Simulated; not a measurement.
# Simulated STM of V monolayer on Ta(100), started ferromagnetic, part 3 of 3

Aim: Tersoff-Hamann images and vacuum spectra of V monolayer on Ta(100), started ferromagnetic.

Plane-wave DFT, PBE, built-in PAW (the session's first sound run).

So far, work function, upper face (eV): step 2 (relaxation) 3.57.

## 3. Band densities for the images (continued)

Level of this step: plane-wave DFT, PBE, built-in PAW; Tersoff-Hamann images.

Band density in the ca plane at fractional y = 0.000, with atoms of Ta and V within 0.2 Å of it.

Ten steps, logarithmic in the rise over the least value, from '0' (0.00 × 1e-2 Å⁻³) to '9' (7.59 × 1e-2 Å⁻³), each cell a mean:
```
22223434333333445531247997431100000000000000
22233323333334444432235775321100000000000000
23333212233334433332234543211000000000000000
34443211233343322233334332111000000000000000
45553211245543222234444321110000000000000000
44444110133332211123343211110000000000000000
44444211234443221234443221110000000000000000
45543211234443322234444322110000000000000000
33443211233334333333234443211000000000000000
22333322333334444432235664321000000000000000
22223434333334555532236886421100000000000000
22222434323333344421247997532100000000000000
```
Columns run along c (16.0 Å, from fractional 0.31 to 0.95 of the cell), rows up along a (4.7 Å). Atoms in or near the plane, at fractional coordinates: Ta at (0.34, 0.50), Ta at (0.40, 0.00), Ta at (0.47, 0.50), Ta at (0.54, 0.00), Ta at (0.60, 0.50), V at (0.65, 0.00).

Band density in the ca plane at fractional y = 0.000, with atoms of Ta and V within 0.2 Å of it.

Ten steps, logarithmic in the rise over the least value, from '0' (0.00 Å⁻³) to '9' (0.58 Å⁻³), each cell a mean:
```
11223544423333455432346997421000000000000000
22233444433334555432335775321000000000000000
22333333443344444433334544211000000000000000
34443333344444333344344433211000000000000000
55554332345554333345454332211000000000000000
54455432244443332134453232211000000000000000
55455432345543332235454332211000000000000000
45544333345554333344444333211000000000000000
33333333344444443333334443211000000000000000
22233444443334455433334664321000000000000000
12223544433333555532346886321000000000000000
11112444322332344422347997421000000000000000
```
Columns run along c (16.0 Å, from fractional 0.31 to 0.95 of the cell), rows up along a (4.7 Å). Atoms in or near the plane, at fractional coordinates: Ta at (0.34, 0.50), Ta at (0.40, 0.00), Ta at (0.47, 0.50), Ta at (0.54, 0.00), Ta at (0.60, 0.50), V at (0.65, 0.00).

Band density in the ca plane at fractional y = 0.000, with atoms of Ta and V within 0.2 Å of it.

Ten steps, logarithmic in the rise over the least value, from '0' (0.0 Å⁻³) to '9' (1.5 Å⁻³), each cell a mean:
```
11223544422223445433346997421000000000000000
12233544433333455433345775311000000000000000
22333333443334444333344443211000000000000000
34443333344444333344444432210000000000000000
45454332345554322345554332210000000000000000
54455432244443222234443222110000000000000000
54455332345553222245454322110000000000000000
44444333345554332345454332210000000000000000
23333333444444333333344433210000000000000000
22233444443334444433344554211000000000000000
12223554433333455433346886421000000000000000
11112444322223444433347997421000000000000000
```
Columns run along c (16.0 Å, from fractional 0.31 to 0.95 of the cell), rows up along a (4.7 Å). Atoms in or near the plane, at fractional coordinates: Ta at (0.34, 0.50), Ta at (0.40, 0.00), Ta at (0.47, 0.50), Ta at (0.54, 0.00), Ta at (0.60, 0.50), V at (0.65, 0.00).

By hand: a state at energy E under a flat barrier decays with κ = 0.512 √(barrier in eV) Å⁻¹. For the window at +0.1 V the mean barrier is 3.55 − (+0.05) = 3.50 eV, so κ = 0.96 Å⁻¹ for states at the zone centre; the fit gives 0.95 Å⁻¹. The two agree.

Over the biases and setpoints the corrugation runs from 0.0040 to 0.17 Å.

## 4. Varying the input

A run with a changed input: it repeats the earlier run that gave the images with kpoints.mp_grid.grid from [14, 14, 1] to [3, 3, 1]; its output block differs too.

Contents of input.yaml:

```yaml
crystal:
  lattice:
    - [4.6810468915, 0.0, 0.0]
    - [0.0, 4.6810468915, 0.0]
    - [0.0, 0.0, 25.1757]
  atoms:
    - { symbol: Ta, position: [0.0, 0.5, 0.3376271563] }
    - { symbol: Ta, position: [0.5, 0.0, 0.3376271563] }
    - { symbol: Ta, position: [0.0, 0.0, 0.4033651497] }
    - { symbol: Ta, position: [0.5, 0.5, 0.4033651497] }
    - { symbol: Ta, position: [0.0, 0.5, 0.4676291795] }
    - { symbol: Ta, position: [0.5, 0.0, 0.4676291795] }
    - { symbol: Ta, position: [0.0, 0.0, 0.5355568175] }
    - { symbol: Ta, position: [0.5, 0.5, 0.5355568175] }
    - { symbol: Ta, position: [0.0, 0.5, 0.6022462598] }
    - { symbol: Ta, position: [0.5, 0.0, 0.6022462598] }
    - { symbol: V, position: [0.0, 0.0, 0.6525869066], spin: 3.0 }
    - { symbol: V, position: [0.5, 0.5, 0.6525869066], spin: 3.0 }
magnetization:
  spin_polarized: true
kpoints:
  mp_grid: { grid: [3, 3, 1] }
hamiltonian:
  xc: pbe
scf:
  occupations: { method: fermi_dirac, width: 0.05 }
  convergence: { dr2_threshold: 1.0e-09 }
  n_extra_bands: 25
efield:
  axis: 3
  dipole_correction: true
  ramp_position: 0.97
  ramp_width: 0.06
output:
  band_densities: [{ e_range: [-0.5, 0] }, { e_range: [0, 0.5] }]
  write_potential: true
  write_density: true
  volumetric_format: npy
```

On the command line:

```
dft run input.yaml --threads 4 --pin off --max-ram 6144MiB --backend cpu --events-out ev --progress --plain --runs-dir out
```

Numbers of over 12 decimals in the logs are rounded to 6 here.

Log:

```text
[...]
Crystal: 12 atoms, lattice volume = 551.655 Å³
Basis set: ecut = 420 eV, 10757 PW (Γ)
Bands: 103, of which v1, the nominal top of the filled ones, is band 78 counted from 1 (77 counted from 0)
Symmetry: 16 space group operations
k-points: 3 of 9
[...]
Starting moments: Σ|m| = 6 μB on 2 of 12 sites
[...]
SCF iter   1: F=—  HF=-105152.301271 eV  |F-HF|=—  |Δ(HF+E_count)|=         —  Δρ=5.26e-2 (↑5.26e-2 ↓3.62e-2)  dr2=1.54e2  dr2_m=7.54e0  M=0.704 μB ∫|m|=1.851 μB  β_m=0.34  ethr=3.10e-3  p=-0.000 e·Å  D=-1.91e-7 V/Å  ΔV_dip=0.00 eV  dr2_dipole=1.99e1  V_vac-E_F(+/−)=7.40/7.40 eV  ⟨swp⟩=10.2  Hψ=3033  notcnv=0  defer=5
[...]
SCF iter  19: F=-105140.225988 eV  HF=-105140.225988 eV  |F-HF|=8.73e-11  |Δ(HF+E_count)|=  8.73e-11  Δρ=2.11e-8 (↑2.11e-8 ↓1.37e-8)  dr2=2.54e-11  dr2_m=9.34e-13  M=0.352 μB ∫|m|=1.290 μB  ethr=1.00e-12  p=0.056 e·Å  D=1.83e-2 V/Å  ΔV_dip=-0.46 eV  dr2_dipole=5.31e-12  V_vac-E_F(+/−)=3.51/3.97 eV  ⟨swp⟩=1.3  Hψ=1293  notcnv=0
SCF 1 converged in 19 iterations: F = -105140.225988 eV  dr2 = 2.54e-11
[...]
SCF converged after 19 iterations
an eigenvalue changed by more than its tolerance at an iteration that met the thresholds in force, so the SCF went on 1 time: the last check found none over its tolerance
Magnetization: 0.3518 μB (78.1759 up, 77.8241 down)
Absolute magnetization: 1.2909 μB (∫|ρ↑−ρ↓|, with the PAW one-centre terms)
[...]
Per-site moments (μB) at R_I (Å): [(-0.020986, 1.182449), (-0.020986, 1.182449), (-0.010988, 1.173678), (-0.010988, 1.173678), (-0.00776344, 1.173678), (-0.00776344, 1.173678), (-0.067445, 1.188181), (-0.067445, 1.188181), (-0.039864, 1.097921), (-0.039864, 1.097921), (0.352097, 1.097921), (0.352097, 1.097921)]
Free energy (F): -105140.225988 eV
[...]
Internal energy: -105140.124061 eV  (E = F + TS)
E sigma→0 (E₀):  -105140.175024 eV
Entropy (-TS):   -0.101927 eV (-8.494 meV/atom)
Fermi energy:    4.843428 eV
Dipole field:    D = 0.018256 V/Å  (p = 0.055655 e·Å, saw-weighted, corrected)
Work function:   Φ+ = 3.5059 eV   Φ− = 3.9655 eV
[...]
--- Band table (eV; the first three rows and the last of 6) ---
  k-point 0 ↑: bands = [... 74 lower, 4.7811, 4.9133, 4.9133, 5.0775, 5.0775, 5.2488, 5.2488, 5.3989, ... 21 higher]
  k-point 1 ↑: bands = [... 74 lower, 4.0162, 4.1017, 4.3392, 4.4071, 4.6716, 4.9343, 5.0516, 5.0798, ... 21 higher]
  k-point 2 ↑: bands = [... 74 lower, 4.2898, 4.3241, 4.4412, 4.7971, 4.9314, 4.9538, 5.1626, 5.1954, ... 21 higher]
  k-point 2 ↓: bands = [... 74 lower, 4.3361, 4.4198, 4.4653, 4.7918, 4.9468, 4.9742, 5.2542, 5.2628, ... 21 higher]
--- Band densities, each state counted as filled ---
  window                                       electrons  max residual (eV)  cut levels
  e_range: [-0.5, 0]                 2.222222 + 2.444444             1.3e-6           0
  e_range: [0, 0.5]                  6.000000 + 5.333333             6.1e-6           0
```

It took 17 s on 4 threads of AMD EPYC 7R13 (Zen 3), shared host; peak memory 1.6 GiB; 63 s of CPU time.

```
                                                   quantity  this run  earlier run  difference
                             work function, upper face (eV)     3.506        3.549      -0.043
                             work function, lower face (eV)     3.966        4.004      -0.039
                              dipole along the normal (e·Å)   0.05566      0.05517      4.9e-4
                                          total moment (μB)    0.3518      5.42e-6        0.35
                             decay constant at -0.5 V (Å⁻¹)    0.8746       0.9794       -0.10
               corrugation at -0.5 V, setpoint from 3 Å (Å)   0.04005      0.05616      -0.016
corrugation at -0.5 V, setpoint from 3 Å, polarised tip (Å)   0.09081      0.05616       0.035
                             decay constant at +0.5 V (Å⁻¹)    0.9179       0.8959       0.022
               corrugation at +0.5 V, setpoint from 3 Å (Å)   0.07332      0.06853      0.0048
```

What moves beyond 0.01 in its unit (for the dipole 0.5 % and 5e-5 e·Å, for corrugations under 0.1 Å a tenth of their size): total moment (+0.352 μB), decay constant at -0.5 V (-0.105 Å⁻¹), corrugation at -0.5 V, setpoint from 3 Å, polarised tip (+0.0347 Å), work function, upper face (-0.0428 eV) and work function, lower face (-0.0388 eV), among others.

The change shows in the results, which are not taken further.

## 5. Varying the input: basis.xc_grid = 3

Another changed input: it repeats the earlier run that gave the images with basis.xc_grid to 3; its output block differs too.

Edit input.yaml of step 4 so:

```diff
@@ -21,3 +21,3 @@
 kpoints:
-  mp_grid: { grid: [3, 3, 1] }
+  mp_grid: { grid: [14, 14, 1] }
 hamiltonian:
@@ -38 +38,3 @@
   volumetric_format: npy
+basis:
+  xc_grid: 3
```

Log:

```text
[...]
Crystal: 12 atoms, lattice volume = 551.655 Å³
Basis set: ecut = 420 eV, 10757 PW (Γ), exchange–correlation on 96×96×540 points (27 copies of the dense FFT grid, shifted against one another)
Bands: 103, of which v1, the nominal top of the filled ones, is band 78 counted from 1 (77 counted from 0)
Symmetry: 16 space group operations
k-points: 36 of 196
[...]
Starting moments: Σ|m| = 6 μB on 2 of 12 sites
[...]
SCF iter   1: F=—  HF=-105152.403261 eV  |F-HF|=—  |Δ(HF+E_count)|=         —  Δρ=5.30e-2 (↑5.30e-2 ↓3.56e-2)  dr2=1.43e2  dr2_m=7.50e0  M=0.824 μB ∫|m|=1.786 μB  β_m=0.35  ethr=3.10e-3  p=-0.000 e·Å  D=-1.91e-7 V/Å  ΔV_dip=0.00 eV  dr2_dipole=1.49e1  V_vac-E_F(+/−)=7.54/7.54 eV  ⟨swp⟩=9.7  Hψ=37676  notcnv=0  defer=72
[...]
SCF iter  18: F=-105140.225445 eV  HF=-105140.225445 eV  |F-HF|=2.91e-11  |Δ(HF+E_count)|=   1.25e-9  Δρ=8.33e-8 (↑8.33e-8 ↓7.86e-8)  dr2=8.75e-11  dr2_m=2.13e-11  M=0.000 μB ∫|m|=0.000 μB  ethr=1.00e-12  p=0.055 e·Å  D=1.81e-2 V/Å  ΔV_dip=-0.46 eV  dr2_dipole=3.72e-13  V_vac-E_F(+/−)=3.55/4.00 eV  ⟨swp⟩=17.9  Hψ=38202  notcnv=0
SCF 1 converged in 18 iterations: F = -105140.225445 eV  dr2 = 8.75e-11
[...]
Starting moments: Σ|m| = 36 μB on 12 of 12 sites
SCF iter   1: F=—  HF=-105137.739490 eV  |F-HF|=—  |Δ(HF+E_count)|=         —  Δρ=8.25e-2 (↑8.25e-2 ↓7.65e-2)  dr2=1.67e2  dr2_m=2.97e1  M=9.076 μB ∫|m|=9.091 μB  β_m=0.30  ethr=3.10e-3  p=-0.000 e·Å  D=-1.91e-7 V/Å  ΔV_dip=0.00 eV  dr2_dipole=4.91e1  V_vac-E_F(+/−)=7.57/7.57 eV  ⟨swp⟩=8.3  Hψ=37117  notcnv=0
[...]
SCF iter  26: F=-105140.225445 eV  HF=-105140.225445 eV  |F-HF|=4.37e-11  |Δ(HF+E_count)|=  2.04e-10  Δρ=1.25e-7 (↑1.25e-7 ↓1.01e-7)  dr2=7.78e-11  dr2_m=5.86e-11  M=-0.000 μB ∫|m|=0.000 μB  ethr=1.00e-12  p=0.055 e·Å  D=1.81e-2 V/Å  ΔV_dip=-0.46 eV  dr2_dipole=9.79e-12  V_vac-E_F(+/−)=3.55/4.00 eV  ⟨swp⟩=3.0  Hψ=13937  notcnv=0
SCF 2 converged in 26 iterations: F = -105140.225445 eV  dr2 = 7.78e-11
[...]
SCF converged after 18 iterations
Magnetization: 0.0000 μB (78.0000 up, 78.0000 down)
Absolute magnetization: 0.0000 μB (∫|ρ↑−ρ↓|, with the PAW one-centre terms)
[...]
Per-site moments (μB) at R_I (Å): [(3.777453034231797e-6, 1.182449), (3.777453034231797e-6, 1.182449), (-1.9086294849260696e-6, 1.173678), (-1.9086294849260696e-6, 1.173678), (-7.940141287395899e-7, 1.173678), (-7.940141287395899e-7, 1.173678), (-1.75483172610576e-6, 1.188181), (-1.75483172610576e-6, 1.188181), (1.0024619882351875e-6, 1.097921), (1.0024619882351873e-6, 1.097921), (3.026675508169731e-6, 1.097921), (3.0266755081697304e-6, 1.097921)]
Free energy (F): -105140.225445 eV
[...]
Internal energy: -105140.132163 eV  (E = F + TS)
E sigma→0 (E₀):  -105140.178804 eV
Entropy (-TS):   -0.093282 eV (-7.774 meV/atom)
Fermi energy:    4.765230 eV
Dipole field:    D = 0.018093 V/Å  (p = 0.055158 e·Å, saw-weighted, corrected)
Work function:   Φ+ = 3.5488 eV   Φ− = 4.0043 eV
[...]
--- Band table (eV; the first three rows and the last of 72) ---
  k-point 0 ↑: bands = [... 74 lower, 4.9334, 4.9587, 4.9587, 5.1628, 5.1628, 5.2981, 5.2981, 5.4280, ... 21 higher]
  k-point 1 ↑: bands = [... 74 lower, 4.8464, 4.9125, 4.9145, 5.1188, 5.2302, 5.2430, 5.3052, 5.3858, ... 21 higher]
  k-point 2 ↑: bands = [... 74 lower, 4.5733, 4.7719, 4.9337, 4.9690, 5.0663, 5.2352, 5.2992, 5.3264, ... 21 higher]
  k-point 35 ↓: bands = [... 74 lower, 4.0724, 4.0724, 4.9298, 4.9298, 5.1099, 5.1099, 5.2330, 5.2330, ... 21 higher]
--- Band densities, each state counted as filled ---
  window                                       electrons  max residual (eV)  cut levels
  e_range: [-0.5, 0]                 3.479592 + 3.479592             2.8e-6           0
  e_range: [0, 0.5]                  4.653061 + 4.612245             2.3e-5           0
```

The job ended after 5.4 min (4 threads; peak memory 4.5 GiB; 21 min of CPU time).

Numbers from this step:

- dipole along the normal: 0.05516 e·Å
- decay constant at -0.5 V: 0.9789 Å⁻¹
- decay constant at +0.5 V: 0.8954 Å⁻¹
- step between the vacuum levels: -0.4555 eV

Tip height over the top atom over a1 and a2. Constant current at the density 3.850e-04 e/Å^3, sample bias -0.5 V.

Ten even steps from '0' (2.972 Å) to '9' (3.027 Å):
```
0013568999865310
1123567888765321
3334456676654433
5554445555544455
7665443333344566
8876532111235678
9986531000135689
9987531000135789
9986531000135689
8876532111235678
7665443333344566
5554445555544455
3334456676654433
1123567888765321
0013568999865310
0013578999875310
```
Columns: a1 from 0 to 0.938; rows upwards: a2 from 0 to 0.938.

Tip height over the top atom over a1 and a2. Constant current at the density 3.850e-04 e/Å^3, sample bias -0.5 V, tip polarisation 0.4 along the up spin.

Ten even steps from '0' (2.972 Å) to '9' (3.027 Å):
```
0013568999865310
1123567888765321
3334456676654433
5554445555544455
7665443333344566
8876532111235678
9986531000135689
9987531000135789
9986531000135689
8876532111235678
7665443333344566
5554445555544455
3334456676654433
1123567888765321
0013568999865310
0013578999875310
```
Columns: a1 from 0 to 0.938; rows upwards: a2 from 0 to 0.938.

Tip height over the top atom over a1 and a2. Constant current at the density 9.857e-04 e/Å^3, sample bias +0.5 V.

Values in Å, 16 rows by 16 columns:
```
3.021 3.020 3.018 3.012 3.001 2.988 2.973 2.962 2.957 2.962 2.973 2.988 3.001 3.012 3.018 3.020
3.018 3.018 3.016 3.012 3.005 2.994 2.982 2.973 2.969 2.973 2.982 2.994 3.005 3.012 3.016 3.018
3.011 3.012 3.012 3.012 3.008 3.002 2.994 2.988 2.985 2.988 2.994 3.002 3.008 3.012 3.012 3.012
3.000 3.001 3.005 3.008 3.009 3.008 3.005 3.001 3.000 3.001 3.005 3.008 3.009 3.008 3.005 3.001
2.985 2.988 2.994 3.002 3.008 3.012 3.012 3.012 3.011 3.012 3.012 3.012 3.008 3.002 2.994 2.988
2.969 2.973 2.982 2.994 3.005 3.012 3.016 3.018 3.018 3.018 3.016 3.012 3.005 2.994 2.982 2.973
2.957 2.962 2.973 2.988 3.001 3.012 3.018 3.020 3.021 3.020 3.018 3.012 3.001 2.988 2.973 2.962
2.953 2.957 2.969 2.985 3.000 3.011 3.018 3.021 3.022 3.021 3.018 3.011 3.000 2.985 2.969 2.957
2.957 2.962 2.973 2.988 3.001 3.012 3.018 3.020 3.021 3.020 3.018 3.012 3.001 2.988 2.973 2.962
2.969 2.973 2.982 2.994 3.005 3.012 3.016 3.018 3.018 3.018 3.016 3.012 3.005 2.994 2.982 2.973
2.985 2.988 2.994 3.002 3.008 3.012 3.012 3.012 3.011 3.012 3.012 3.012 3.008 3.002 2.994 2.988
3.000 3.001 3.005 3.008 3.009 3.008 3.005 3.001 3.000 3.001 3.005 3.008 3.009 3.008 3.005 3.001
3.011 3.012 3.012 3.012 3.008 3.002 2.994 2.988 2.985 2.988 2.994 3.002 3.008 3.012 3.012 3.012
3.018 3.018 3.016 3.012 3.005 2.994 2.982 2.973 2.969 2.973 2.982 2.994 3.005 3.012 3.016 3.018
3.021 3.020 3.018 3.012 3.001 2.988 2.973 2.962 2.957 2.962 2.973 2.988 3.001 3.012 3.018 3.020
3.022 3.021 3.018 3.011 3.000 2.985 2.969 2.957 2.953 2.957 2.969 2.985 3.000 3.011 3.018 3.021
```
Columns: a1 from 0 to 0.938; rows upwards: a2 from 0 to 0.938.

Tip height over the top atom over a1 and a2. Constant current at the density 9.857e-04 e/Å^3, sample bias +0.5 V, tip polarisation 0.4 along the up spin.

Values in Å, 16 rows by 16 columns:
```
3.021 3.020 3.018 3.012 3.001 2.988 2.973 2.962 2.957 2.962 2.973 2.988 3.001 3.012 3.018 3.020
3.018 3.018 3.016 3.012 3.005 2.994 2.982 2.973 2.969 2.973 2.982 2.994 3.005 3.012 3.016 3.018
3.011 3.012 3.012 3.012 3.008 3.002 2.994 2.988 2.985 2.988 2.994 3.002 3.008 3.012 3.012 3.012
3.000 3.001 3.005 3.008 3.009 3.008 3.005 3.001 3.000 3.001 3.005 3.008 3.009 3.008 3.005 3.001
2.985 2.988 2.994 3.002 3.008 3.012 3.012 3.012 3.011 3.012 3.012 3.012 3.008 3.002 2.994 2.988
2.969 2.973 2.982 2.994 3.005 3.012 3.016 3.018 3.018 3.018 3.016 3.012 3.005 2.994 2.982 2.973
2.957 2.962 2.973 2.988 3.001 3.012 3.018 3.020 3.021 3.020 3.018 3.012 3.001 2.988 2.973 2.962
2.953 2.957 2.969 2.985 3.000 3.011 3.018 3.021 3.022 3.021 3.018 3.011 3.000 2.985 2.969 2.957
2.957 2.962 2.973 2.988 3.001 3.012 3.018 3.020 3.021 3.020 3.018 3.012 3.001 2.988 2.973 2.962
2.969 2.973 2.982 2.994 3.005 3.012 3.016 3.018 3.018 3.018 3.016 3.012 3.005 2.994 2.982 2.973
2.985 2.988 2.994 3.002 3.008 3.012 3.012 3.012 3.011 3.012 3.012 3.012 3.008 3.002 2.994 2.988
3.000 3.001 3.005 3.008 3.009 3.008 3.005 3.001 3.000 3.001 3.005 3.008 3.009 3.008 3.005 3.001
3.011 3.012 3.012 3.012 3.008 3.002 2.994 2.988 2.985 2.988 2.994 3.002 3.008 3.012 3.012 3.012
3.018 3.018 3.016 3.012 3.005 2.994 2.982 2.973 2.969 2.973 2.982 2.994 3.005 3.012 3.016 3.018
3.021 3.020 3.018 3.012 3.001 2.988 2.973 2.962 2.957 2.962 2.973 2.988 3.001 3.012 3.018 3.020
3.022 3.021 3.018 3.011 3.000 2.985 2.969 2.957 2.953 2.957 2.969 2.985 3.000 3.011 3.018 3.021
```
Columns: a1 from 0 to 0.938; rows upwards: a2 from 0 to 0.938.

```
                                                   quantity  this run  earlier run  difference
                             work function, upper face (eV)     3.549        3.549      3.4e-5
                             work function, lower face (eV)     4.004        4.004     -3.4e-5
                              dipole along the normal (e·Å)   0.05516      0.05517     -8.3e-6
                             decay constant at -0.5 V (Å⁻¹)    0.9789       0.9794     -4.4e-4
               corrugation at -0.5 V, setpoint from 3 Å (Å)   0.05575      0.05616     -4.1e-4
corrugation at -0.5 V, setpoint from 3 Å, polarised tip (Å)   0.05575      0.05616     -4.1e-4
                             decay constant at +0.5 V (Å⁻¹)    0.8954       0.8959     -5.2e-4
               corrugation at +0.5 V, setpoint from 3 Å (Å)   0.06902      0.06853      4.9e-4
```

Nothing in the table moves by 0.01 in its unit (for the dipole 0.5 % and 5e-5 e·Å). The run took 44 SCF cycles against 45.

## 6. Outcome

```json
{
  "work function": "3.55 eV",
  "filled states, sample bias -0.1 V, setpoint the mean density at 3 Å": "corrugation 0.17 Å, highest over V",
  "filled states, sample bias -0.1 V, setpoint the mean density at 4.5 Å": "corrugation 0.026 Å, highest over V",
  "filled states, sample bias -0.5 V, setpoint the mean density at 3 Å": "corrugation 0.056 Å, highest over Ta",
  "filled states, sample bias -0.5 V, setpoint the mean density at 4.5 Å": "corrugation 0.032 Å, highest over Ta",
  "filled states, sample bias -1 V, setpoint the mean density at 3 Å": "corrugation 0.045 Å, highest over Ta",
  "filled states, sample bias -1 V, setpoint the mean density at 4.5 Å": "corrugation 0.035 Å, highest over Ta",
  "empty states, sample bias +0.1 V, setpoint the mean density at 3 Å": "corrugation 0.15 Å, highest over Ta",
  "empty states, sample bias +0.1 V, setpoint the mean density at 4.5 Å": "corrugation 0.069 Å, highest over Ta",
  "empty states, sample bias +0.5 V, setpoint the mean density at 3 Å": "corrugation 0.069 Å, highest over V",
  "empty states, sample bias +0.5 V, setpoint the mean density at 4.5 Å": "corrugation 0.0040 Å, too flat to name a site",
  "empty states, sample bias +1 V, setpoint the mean density at 3 Å": "corrugation 0.13 Å, highest over V",
  "empty states, sample bias +1 V, setpoint the mean density at 4.5 Å": "corrugation 0.020 Å, highest over V"
}
```

In words: The bright spots lie over V or, by bias and height, over Ta in the filled states and over Ta or, by bias and height, over V in the empty states, with corrugations from 0.0040 to 0.17 Å. Between 3 and 5 Å the density falls as exp(−2κz) with κ from 0.87 to 1.02 Å⁻¹, so the current drops by a factor of 5.7 to 7.7 per ångström. Windows of 0.1 eV or less hold few states of the mesh, so their images are sensitive to sampling. The Tersoff-Hamann model takes an s-wave tip and leaves out forces between tip and sample. The in-plane cell was held at the value typed in, not relaxed. The magnetic order is the one reached from the typed start; other orders were not compared. Spin-orbit coupling is left out, which matters for the bands of elements this heavy.

[Logs are printed without paths, hosts, clocks, repeated set-up lines and the standing remarks that a program may print on its own settings, such as how far it seeks lower states.]

[Hosts, paths, dates, database ids (printed as entryN), source tags and the programs' standing remarks are cut or masked in the printed files.]
